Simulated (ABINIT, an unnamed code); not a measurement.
Entries from a set of simulations; values are calculated unless marked as measured.

### BiH3 (Pm-3m): zone-centre phonons

It takes space group Pm-3m (No. 221, cubic). The conventional cell has a = 4.119 Å, b = 4.119 Å, c = 4.119 Å, α = 90.00°, β = 90.00°, γ = 90.00°. Nearest to Bi lie 6 H at 2.06 Å. Nearest to H lie 2 Bi at 2.06 Å. Farther neighbours are not listed.

```xyz
4
Lattice="4.1185 0.0000 0.0000 0.0000 4.1185 0.0000 0.0000 0.0000 4.1185" Properties=species:S:1:pos:R:3 pbc="T T T"
Bi    0.0000    0.0000    0.0000
H     2.0593    0.0000    0.0000
H     0.0000    2.0593    0.0000
H     0.0000    0.0000    2.0593
```

| Item | Value |
| --- | --- |
| method | DFT LDA, scalar-relativistic, plane waves, HGH norm-conserving pseudopotentials |
| program | ABINIT 10.8.3 |
| settings of one run | cutoff 35 Ha, 8×8×8 k-mesh, nonlocal form Legendre, fermi-dirac occupations, smearing width 0.01 Ha, q point (0, 0, 0), tolvrs 1.00e-10 |
| notes | The structure was built from a prototype and need not be the compound’s stable phase. The program’s warnings: Pseudopotential file pspxc: 1, not equal TO input ixc: 7 
. These are harmonic frequencies: anharmonic shifts and widths and the lattice’s thermal expansion are left out. Spin-orbit coupling is left out, which can matter for the heavy elements here. The HGH files keep few electrons and have no core correction, which is cheap but rough for Bi. In a metal the frequencies hang on the k mesh and the smearing, most of all near Kohn anomalies. |
| space group after relaxation | Pm-3m |
| volume per atom | 17.5 Å³ |
| highest optical zone-centre mode (no LO-TO term) | 478.7 cm⁻¹ |
| lowest optical zone-centre mode | -1096 cm⁻¹ |
| imaginary optical modes at the zone centre (no q mesh in this session) | yes |

At the LDA level the optical modes of BiH3 (Pm-3m) at the zone centre run from 1096i to 479 cm⁻¹, so the structure is a saddle point, with 3 modes beyond 10i cm⁻¹ there. The base run prints -0.40 GPa, mostly the error of a finite basis; the relaxation, with a smoothed and higher cutoff, had brought the cell to rest.

Wall times in the study that this comes from, which may hold more runs than are used here (LDA, BiH3, 4 atoms), on shared hosts:

| program | run | k-mesh | cutoff | hardware | runs | wall time |
| --- | --- | --- | --- | --- | --- | --- |
| unnamed code | SCF | 4×4×4 | 1006.8 eV | 4 threads of Intel Xeon at 2.70GHz | 1 | 1.1 s |
| unnamed code | cell relaxation | 8×8×8 | 1006.8 eV | 4 threads of Intel Xeon at 2.70GHz | 2 | 4.7 to 19 s each |

Each time is that of one step. Some steps read the files of earlier runs, which need not all be listed here.

[Host names and launcher messages were left out of these logs when they were recorded.]

[Logs are printed without paths, hosts, clocks, repeated set-up lines and the standing remarks that a program may print on its own settings, such as how far it seeks lower states.]

[Hosts, paths, dates, database ids (printed as entryN), source tags and the programs' standing remarks are cut or masked in the printed files.]
